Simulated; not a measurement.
# Twisted graphene double bilayer, 46.83° (152 atoms): cheaper and dearer calculations compared, part 3 of 3

One fixed geometry of twisted graphene double bilayer, 46.83° (152 atoms) is solved on a ladder of settings.

Kohn-Sham DFT, PBE+D3(BJ), PAW (set soft_2), plane waves.

So far. Step 7 (A changed input): The fault in the input: a moment without spin polarisation (crystal.atoms[0].spin = 2.0 and starting moments = "other"). The fix is to switch spin polarisation on, or take the moment out. Step 8 (Another setting: accuracy = "medium"): Forces differ from the reference by 0 meV/Å r.m.s. The change had no effect here: energy, forces and cycles are those of the reference.

**10. The reference in detail (continued)**

Electrostatic potential energy in the ca plane at fractional y = 0.018, with atoms of C within 0.2 Å of it. With pseudopotentials it is smooth inside the atoms' cores, unlike the true potential.

Ten even steps from '0' (-49 eV) to '9' (6 eV), each cell a mean:
```
99889999998424899999988999999622699999999999
98657999999878999998635899999733799999999999
96105899999989999997200699998300489999999999
97326999999888999998302799998511599999999999
98778999999777999998645899999877899999999999
97437999998536899998200699999999999999999999
97547999998646899998301799999999999999999999
98668999999878999999867899999877899999999999
98778999999778999999989999999611699999999999
98778999998757899999989999999611699999999999
97437999998536899999878999999866899999999999
97447999998546899998645899999755799999999999
98778999999767999998634899999733799999999999
99889999998314899999877999999866899999999999
99989999998203899999878999999877899999999999
98778999999767999999767899999888899999999999
96115899999989999998745899999755899999999999
95003899999999999998635899999733799999999999
97437999999878999999867899999866899999999999
96215899998314899998634899999988999999999999
94002899996001799998301799999999999999999999
97336999998425899999745899999888999999999999
99889999998425899999888999999633799999999999
99999999997001799999999999998300499999999999
```
Columns run along c (16.0 Å, from fractional 0.25 to 0.92 of the cell; values clipped at the 3rd and 97th percentile), rows up along a (10.7 Å). Atoms in or near the plane, at fractional coordinates: C at (0.29, 0.28), C at (0.29, 0.14), C at (0.43, 0.00), C at (0.43, 0.14), C at (0.57, 0.75), C at (0.57, 0.88), C at (0.71, 0.00), C at (0.71, 0.88).

Valence density in the ca plane at fractional y = 0.018, with atoms of C within 0.2 Å of it. It is the smooth field of the valence electrons, not physical close to the nuclei.

Ten even steps from '0' (0.0 e/Å³) to '9' (2.0 e/Å³), each cell a mean:
```
01121000002685200000121000001488410000000000
12563100001232100001465200001498410000000000
14895100000111000002697310001588510000000000
13674100000121000002698310001477410000000000
02453100002464100002597310000133100000000000
13663100002796200002697310000011000000000000
13885100002464100002697310000011000000000000
13674100001232100001344100000244200000000000
02332000001343100000111000001488410000000000
02332000002685200000111000001477410000000000
13664100002796200001243100001355310000000000
13895100002564100002597310001355310000000000
02442100001454100001476200001488410000000000
01111000002675200001243100001477310000000000
00111000002796200001233100001244200000000000
02342100001453100001465200000233100000000000
14785100000111000002597310001355210000000000
14895100000010000001475200001488410000000000
14895100001232100001354200001366310000000000
14895100002675200001475200000122100000000000
14885200013796200002697310000011000000000000
13664100002796200001475200000122100000000000
01221000002796200000122100001477310000000000
00000000013796200000000000001588510000000000
```
Columns run along c (16.0 Å, from fractional 0.25 to 0.92 of the cell), rows up along a (10.7 Å). Atoms in or near the plane, at fractional coordinates: C at (0.29, 0.28), C at (0.29, 0.14), C at (0.43, 0.00), C at (0.43, 0.14), C at (0.57, 0.75), C at (0.57, 0.88), C at (0.71, 0.00), C at (0.71, 0.88).

Löwdin charges run from +0.03 to +0.04 e, about a mean that is the spilled charge alone. The potential stands 4.27 eV above the Fermi level over the upper face and 4.27 eV under the lower one, a reading of the work function, with no dipole correction. The Fermi level falls in a spacing of 1.6 eV between levels, so it is uncertain by that much.

**11. Structure statistics**

These statistics describe the geometry on which the runs were made.

Normalised to the volume that the atoms fill. Pair distribution function in bins of 0.1 Å:

```tsv
r (Å)	total
1.35	0.00
1.45	9.33
1.55	0.00
1.65	0.00
1.75	0.00
1.85	0.00
1.95	0.00
2.05	0.00
2.15	0.00
2.25	0.00
2.35	0.00
2.45	6.19
2.55	0.00
2.65	0.00
2.75	0.00
2.85	2.37
2.95	0.00
3.05	0.00
3.15	0.00
3.25	0.00
3.35	0.35
3.45	0.23
3.55	0.20
3.65	2.35
3.75	2.85
3.85	0.14
3.95	0.26
4.05	0.17
4.15	1.23
4.25	2.34
4.35	0.10
4.45	1.65
4.55	0.17
4.65	0.15
4.75	0.15
4.85	0.15
4.95	1.71
5.05	2.39
5.15	1.59
5.25	0.18
5.35	0.05
5.45	0.85
5.55	0.08
5.65	0.80
```

Bonds by pair of elements; cutoffs follow the first minimum of g(r), held within bounds set by covalent radii, and pairs that aren't listed don't count as bonded:

```tsv
pair A-B	cutoff (Å)	bonds	mean length (Å)	spread (Å)	shortest (Å)	B about A	A about B
C-C	1.82	228	1.42	0	1.42	3	3
```

How many atoms have how many bonded neighbours:

```tsv
element	mean	3
C	3	152
```

The first maximum of g(r) stands at about 1.43 Å. By these cutoffs all C atoms have 3 bonded neighbours.

Local excerpt of 10 atoms (numbers count through the whole input) about C124, picked at random; x, y, z are measured from there.

```tsv
atom	x	y	z	distance (Å)	bonds	Löwdin charge (e)
C124	0.00	0.00	0.00	0.00	3	0.04
C143	0.85	1.14	0.00	1.42	3	0.04
C123	0.56	-1.30	0.00	1.42	3	0.04
C129	-1.41	0.16	0.00	1.42	3	0.04
C144	0.28	2.44	0.00	2.46	3	0.04
C130	-1.98	1.47	0.00	2.46	3	0.04
C132	-2.26	-0.98	0.00	2.46	3	0.04
C126	-0.28	-2.44	0.00	2.46	3	0.04
C118	1.98	-1.47	0.00	2.46	3	0.04
C152	2.26	0.98	0.00	2.46	3	0.04
```

The column of bonds counts only the pairs C-C within 1.82 Å; other neighbours, such as metal atoms beside each other in a compound, aren't counted, and periodic images can show an atom twice.

**12. Results**

```yaml
free_energy_per_atom: -251.0701 eV/atom
r_m_s_force_component: 0.01343 eV/Å
potential_in_mid_vacuum_over_the_fermi_level: 4.266 eV
wall_time_of_the_6_dft_runs: 5.3 min
```

Accuracy = "medium" had no effect here: forces stay within 0.002 meV/Å and the energy within 0.002 meV/atom. Among the changes of functional, dispersion, potentials or spin set against this reference that can be judged, functional BLYP+D3(BJ) moves the forces most, by 9.4 meV/Å r.m.s. Left aside here: spin polarised (0.005 meV/Å). The setting cutoff 200 eV changes forces by 19 meV/Å r.m.s.

No gap is quoted: the bands of a honeycomb sheet meet or nearly meet at one point of the zone, so the spacing of levels depends on whether the mesh holds it and on how the neighbours disturb the sheet. The potential stands 4.27 eV above the Fermi level over the upper face and 4.27 eV under the lower one, a reading of the work function, with no dipole correction. The Fermi level falls in a spacing of 1.6 eV between levels, so it is uncertain by that much. Counting bonds as in the table, all C atoms have 3 bonded neighbours.

Caveats: In the spin-polarised runs the search for a state of lower energy was switched off.

Measured cost of this study's runs, whether or not they are used above (C, 152 atoms, k-mesh 2×2×1), all on 8 threads of Intel Xeon Platinum 8488C (Sapphire Rapids), shared host:

| run | level | cutoff | runs | wall time |
| --- | --- | --- | --- | --- |
| SCF and DOS | PBE+D3(BJ) | 420 eV | 2 | 48 s each |
| SCF and DOS | PBE+D3(BJ), spin-polarised | 420 eV | 1 | 55 s |
| SCF and DOS | PBE+D3(BJ) | 780 eV | 1 | 1.9 min |
| SCF and DOS | BLYP+D3(BJ) | 420 eV | 1 | 42 s |
| SCF and DOS (altered settings) | PBE+D3(BJ) | 200 eV | 1 | 16 s |

[Logs are printed without paths, hosts, clocks, repeated set-up lines and the standing remarks that a program may print on its own settings, such as how far it seeks lower states.]

[Hosts, paths, dates, database ids (printed as entryN), source tags and the programs' standing remarks are cut or masked in the printed files.]
